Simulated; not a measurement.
**Photoemission of amorphous ZnInGaO4**

How wide do site differences make the core lines of amorphous ZnInGaO4? Spin–orbit coupling is left out of the bands throughout.

Method: DFT, PBE, plane-wave PAW, scalar-relativistic; PAW set soft_1.

**1. Starting point**

The cell holds 28 atoms: 4 In, 4 Ga, 4 Zn and 16 O. Its edges and angles: a = 7.111 Å, b = 7.111 Å, c = 7.111 Å, α = 90.0°, β = 90.0°, γ = 90.0°. How the cell was made: glass; density 5.8 g/cm³; hottest run set to 3000 K; random start, relaxed, three short dynamics runs, relaxed.

**2. Relaxation**

Random starting positions are first pushed apart, with loose settings.

File input.yaml:

```yaml
crystal:
  lattice:
    - [7.1105308875, 0.0, 0.0]
    - [0.0, 7.1105308875, 0.0]
    - [0.0, 0.0, 7.1105308875]
  atoms:
    - { symbol: In, position: [0.3269722766, 0.9872768433, 0.3187108385] }
    - { symbol: In, position: [0.7885489358, 0.8698965117, 0.3910848065] }
    - { symbol: In, position: [0.4378818731, 0.3727489031, 0.1069535965] }
    - { symbol: In, position: [0.1847315568, 0.1938645489, 0.8138276702] }
    - { symbol: Ga, position: [0.4229841881, 0.2559205052, 0.5909028518] }
    - { symbol: Ga, position: [0.6042722961, 0.6468580271, 0.9113563804] }
    - { symbol: Ga, position: [0.150206112, 0.3713871284, 0.2846206375] }
    - { symbol: Ga, position: [0.3933107101, 0.6167279444, 0.4522665288] }
    - { symbol: Zn, position: [0.9887735987, 0.1187771093, 0.3750217557] }
    - { symbol: Zn, position: [0.2418199866, 0.6304904818, 0.0901461787] }
    - { symbol: Zn, position: [0.8913654204, 0.6011123337, 0.6586733537] }
    - { symbol: Zn, position: [0.4777832454, 0.967368697, 0.7395751467] }
    - { symbol: O, position: [0.9744879795, 0.6144686071, 0.2566472505] }
    - { symbol: O, position: [0.0990468125, 0.8323928176, 0.4666284499] }
    - { symbol: O, position: [0.9267701068, 0.1878186473, 0.0130334333] }
    - { symbol: O, position: [0.6378199386, 0.0920478104, 0.5585596464] }
    - { symbol: O, position: [0.1666272314, 0.0219650344, 0.0790076338] }
    - { symbol: O, position: [0.7240895843, 0.9347655078, 0.7428955626] }
    - { symbol: O, position: [0.9487503585, 0.380882352, 0.8178998971] }
    - { symbol: O, position: [0.8210322737, 0.5154993061, 0.9447330861] }
    - { symbol: O, position: [0.2769961568, 0.6469442348, 0.7046327371] }
    - { symbol: O, position: [0.5141073187, 0.1163997103, 0.1506843159] }
    - { symbol: O, position: [0.7931607698, 0.4919090256, 0.2187046433] }
    - { symbol: O, position: [0.7728531871, 0.135914278, 0.1956274006] }
    - { symbol: O, position: [0.8868316708, 0.7298885924, 0.0863530186] }
    - { symbol: O, position: [0.4333544455, 0.8037036343, 0.9446389754] }
    - { symbol: O, position: [0.736486787, 0.9021500437, 0.0801085376] }
    - { symbol: O, position: [0.0624772913, 0.7834273764, 0.7956346678] }
kpoints:
  mp_grid: { grid: [1, 1, 1] }
scf:
  occupations: { method: fermi_dirac, width: 0.1 }
  n_extra_bands: 20
hamiltonian:
  xc: pbe
  pseudopotentials: { kind: paw, paw: { folder: soft_1 } }
output:
  forces: true
basis:
  ecutwfc: 320
relax:
  f_tol: 0.2
  max_steps: 25
```

The run is started by

```bash
dft run input.yaml --threads 8 --pin off --max-ram 23552MiB --backend cpu --events-out ev --progress --plain --runs-dir out
```

Numbers of over 12 decimals in the logs are rounded to 6 here.

The log of the run:

```text
Warning: basis.ecutwfc = 320 eV is below the records' recommended 420 eV, and the density's cutoff is lower with it unless basis.ecutrho_ratio is high enough to keep the records' density cutoff: compare with a run at a higher cutoff
scf.n_extra_bands = 20 over 124 filled bands (N_el = 248.0): the run solves 144 bands
Engine: dft, aarch64-unknown-linux-gnu
Pseudopotentials: kind: paw
Pseudopotential: In, paw, valence charge 13, recommended cutoff 420 eV (normal), soft_1/In.paw
Pseudopotential: Ga, paw, valence charge 13, recommended cutoff 420 eV (normal), soft_1/Ga.paw
Pseudopotential: Zn, paw, valence charge 12, recommended cutoff 420 eV (normal), soft_1/Zn.paw
Pseudopotential: O, paw, valence charge 6, recommended cutoff 420 eV (normal), soft_1/O.paw
Functional definition: PBE
  parameter kappa = 0.804
  parameter beta = 0.066725
  exchange = pbe_x(kappa = kappa, mu = beta*pi^2/3)
  correlation = pbe_c(beta = beta)
Crystal: 28 atoms, lattice volume = 359.506 Å³
Basis set: ecut = 320 eV, 4697 PW (Γ), exchange–correlation on 90×90×90 points (8 copies of the dense FFT grid, shifted against one another)
Bands: 144, of which v1, the nominal top of the filled ones, is band 124 counted from 1 (123 counted from 0)
Symmetry: 1 space group operations
Space group: P1 (ITA 1), of the structure as read, at distance tolerance 7.1e-5 Å
k-points: 1
Non-local potential: In, projectors of the file, l = 0: 2, l = 1: 2, l = 2: 2, l = 3: 1
Non-local potential: Ga, projectors of the file, l = 0: 2, l = 1: 2, l = 2: 3, l = 3: 1
Non-local potential: Zn, projectors of the file, l = 0: 2, l = 1: 2, l = 2: 3, l = 3: 1
Non-local potential: O, projectors of the file, l = 0: 2, l = 1: 2, l = 2: 1
PAW form: soft (Blöchl's): semilocal exchange-correlation on the pseudo side does not see the compensation charge
PAW one-centre angular grid: In, 590 points (default); XC on 64 Gauss nodes
PAW one-centre angular grid: Ga, 590 points (default); XC on 64 Gauss nodes
PAW one-centre angular grid: Zn, 590 points (default); XC on 64 Gauss nodes
PAW one-centre angular grid: O, 110 points (default); XC on 64 Gauss nodes
Initial density: superposition of atomic densities (chi_scale 0.1, normalization cell, long waves 76 % of neutral atoms (reshape's long-wave potential 1.76 eV rms, cloud 2.08 Å wide))
Initial wavefunctions: pseudopotential atomic-orbital guess
Functional: x = pbe(κ = 0.804, μ = 0.219515), c = pbe(β = 0.066725)
SCF iter   1: F=—  HF=-59875.922725 eV  |F-HF|=—  |Δ(HF+E_count)|=         —  Δρ=2.34e-1  dr2=5.44e2  ethr=3.10e-3  ⟨swp⟩=6.0  Hψ=574  notcnv=0
preconditioner: auto → LDOS  [metal: Δε(μ)=0.123 eV  Ē_g=14.075 eV  σ=0.100 eV  W_gap=0.30  n_scr=92 (ndim 8)  ℏωp=30.8 eV  f_vac=0.028  D(μ)=14.49/eV (n_scr^D=122)  β→1.0]
[...]
relax step   5: F+E_penalty+E_count = -59842.64050360 eV  Δ(F+E_penalty+E_count) = -2.396e0 eV  max|allowed force component| = 1.836e0 eV/Å  Δτ_max = 0.1949 Å  (8 SCF iters, dr2 threshold 1.00e-4 eV, accepted)
relax step  10: F+E_penalty+E_count = -59849.39064455 eV  Δ(F+E_penalty+E_count) = -1.118e0 eV  max|allowed force component| = 9.845e-1 eV/Å  Δτ_max = 0.1950 Å  (7 SCF iters, dr2 threshold 1.00e-4 eV, accepted)
relax step  15: F+E_penalty+E_count = -59855.62098620 eV  Δ(F+E_penalty+E_count) = -6.116e-1 eV  max|allowed force component| = 9.007e-1 eV/Å  Δτ_max = 0.1922 Å  (8 SCF iters, dr2 threshold 1.00e-4 eV, accepted)
relax step  20: F+E_penalty+E_count = -59859.00881392 eV  Δ(F+E_penalty+E_count) = -9.435e-1 eV  max|allowed force component| = 7.199e-1 eV/Å  Δτ_max = 0.1950 Å  (9 SCF iters, dr2 threshold 1.00e-4 eV, accepted)
relax step  25: F+E_penalty+E_count = -59862.67126550 eV  Δ(F+E_penalty+E_count) = -1.003e0 eV  max|allowed force component| = 2.046e0 eV/Å  Δτ_max = 0.1948 Å  (13 SCF iters, accepted)
Step failed. What follows is not a result of the run: it is the report of the last solve that finished, which converged after 13 SCF iterations.
Free energy (F): -59862.671265 eV
Harris-Foulkes:  -59862.671266 eV  (|F-HF|=2.63e-8)
Internal energy: -59862.648104 eV  (E = F + TS)
E sigma→0 (E₀):  -59862.659685 eV
Entropy (-TS):   -0.023162 eV (-0.827 meV/atom)
Fermi energy:    8.441039 eV
--- Per-component energies (eV) ---
  E_band       = -245.596153
  E_kinetic    = 4634.408685
  E_local      = -23598.659496  (includes V_loc(G=0)·N_el)
  E_nonlocal   = 5069.545342
  E_hartree    = 10522.144431
  E_xc         = -2280.593553
  E_vxc        = -2243.794586  (∫ρ·V_xc dr)
  E_paw        = -35020.020480  (= ΣΔE_a)
  E_vpaw       = -5151.445144  (= ΣTr[D̂ρ^β])
  E_aug_tail   = 0.059582  (compensation charges beyond the density's cutoff)
  E_ewald      = -19189.532614
  E_smearing   = -0.023162  (= −TS)
  E_closure    = -0.000000  (closes the sum)
  Σ components = -59862.671265   (vs F -59862.671265, Δ=0.00e0)
--- Forces (eV/Å), atoms counted from 1 ---
  atom   1  In    -0.42933226     0.98393614    -0.31485381
  atom   2  In     0.42926563     0.47355664    -0.05217293
  atom   3  In     0.27511816    -0.14177631     0.07562867
  atom   4  In    -0.26331866     0.06017263     0.09635473
  atom   5  Ga    -0.22028081    -0.07209858    -0.05166719
  atom   6  Ga     0.45138071    -0.46052233     0.02334181
  atom   7  Ga    -0.25517276    -0.77593992     0.39689488
  atom   8  Ga    -0.29533028    -0.44546542    -0.03947339
[...]
atom  25  O      0.41519403     0.01056565    -0.02253555
  atom  26  O     -0.22194863    -0.13664799     0.45929025
  atom  27  O      0.16206921    -0.11684586    -0.20399325
  atom  28  O      0.09194636    -0.10414491     0.07625181
  max |Σ_I F_I| component: 1.55e-4 eV/Å
End of that report.
Error: geometry relaxation did not converge after 25 steps: max|allowed force component| = 2.05e0 eV/Å (threshold 2.0e-1). Raise `relax.max_steps` over both its present limit and 25, loosen `relax.f_tol`, or start from a geometry closer to equilibrium. Where this run's directory can be resumed (`checkpoint.write`), a resume goes on for up to `relax.max_steps` more
```

The job ended after 21 s (8 threads of Arm Neoverse V2, shared host; peak memory 0.53 GiB).

No converged result was reached; the numbers in the log don't describe the system.

The program's message: “Error: geometry relaxation did not converge after 25 steps: max|allowed force component| = 2.05e0 eV/Å (threshold 2.0e-1). Raise `relax.max_steps` over both its present limit and 25, loosen `relax.f_t …”

(Continued in part 2 of 7.)

[Logs are printed without paths, hosts, clocks, repeated set-up lines and the standing remarks that a program may print on its own settings, such as how far it seeks lower states.]

[Hosts, paths, dates, database ids (printed as entryN), source tags and the programs' standing remarks are cut or masked in the printed files.]

[Maps of the electrostatic potential energy from the program leave out the sawtooth potential of an applied field or a dipole correction, so their vacuum need not be flat; work functions include it.]
